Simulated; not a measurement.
# 1T-ZnBr2 5 layers, AA: dipole of the cell against applied field, fitted and tested on a withheld row

System: 1T-ZnBr2 5 layers, AA, 10 Br and 5 Zn in the cell. Cell as run: a = 3.744, b = 3.744, c = 45.876 Å, angles 90.0, 90.0, 120.0°, 15 atoms. From the study “5-layer 1T-ZnBr2 (AA) in a perpendicular field”.

Method: plane-wave DFT, PBE-D3(BJ), built-in PAW; response to a field along the normal, atoms held. The program's warnings: xc potential rough in thin density. Semilocal functionals give gaps that are too small, and excitons are not included. Spin-orbit coupling is left out.

The table, with one value held back:

```
applied field (V/Å)  dipole of the cell (e·Å)
               -0.1                   -0.1536
                  0                    0.0000
                0.1                         ?
                0.2                    0.3073
                0.3                    0.4611
```

**Question.** Fit the rows given and predict the dipole of the cell at applied field = 0.1 V/Å.

**Law.** In a weak field the induced dipole is proportional to the field, so the points should lie on a straight line whose intercept is the permanent dipole. In symbols, p = c0 + c1 F, with dipole of the cell in e·Å.

**Fit.** Least squares on 4 rows: the means are 0.1 for F and 0.1537 for the value; the sums about the means are Sxx = 0.1 and Sxy = 0.15367. So c1 = Sxy/Sxx = 1.5367 and c0 = 0.1537 − c1 × 0.1 = 3.0000e-5.

| applied field (V/Å) | computed | fit | computed − fit |
| --- | --- | --- | --- |
| -0.1 | -0.1536 | -0.15364 | 0.00004 |
| 0 | 0.0000 | 0.00003 | -0.00003 |
| 0.2 | 0.3073 | 0.30737 | -0.00007 |
| 0.3 | 0.4611 | 0.46104 | 0.00006 |

The slope, 1.54 e Å²/V, is the response of the cell; times 14.40 eV Å it is a polarisability volume α of 22.1 Å³. Over the cell's area of 12.14 Å², 4πα/A = 22.9 Å, which in a slab model is d (1 − 1/ε).

**Prediction.** At applied field = 0.1 V/Å the law predicts 0.15370 e·Å. The computed value is 0.1536 e·Å, 0.00010 below the prediction (0.1 % of it). The row lies between fitted rows, so this is an interpolation. The miss is 1.9 times the rms residual of the fit, 0.00005.

Measured cost of this study's runs, whether or not they are used above (PBE-D3(BJ), ZnBr2, 15 atoms, k-mesh 18×18×1, cutoff 420 eV), all on 4 threads of Arm Neoverse N1, shared host:

| run | runs | wall time |
| --- | --- | --- |
| SCF, bands and DOS | 1 | 3.5 min |
| SCF and bands | 4 | 3.7 to 3.8 min each |

[Logs are printed without paths, hosts, clocks, repeated set-up lines and the standing remarks that a program may print on its own settings, such as how far it seeks lower states.]

[Hosts, paths, dates, database ids (printed as entryN), source tags and the programs' standing remarks are cut or masked in the printed files.]

[Maps of the electrostatic potential energy from the program leave out the sawtooth potential of an applied field or a dipole correction, so their vacuum need not be flat; planar profiles and work functions include it.]
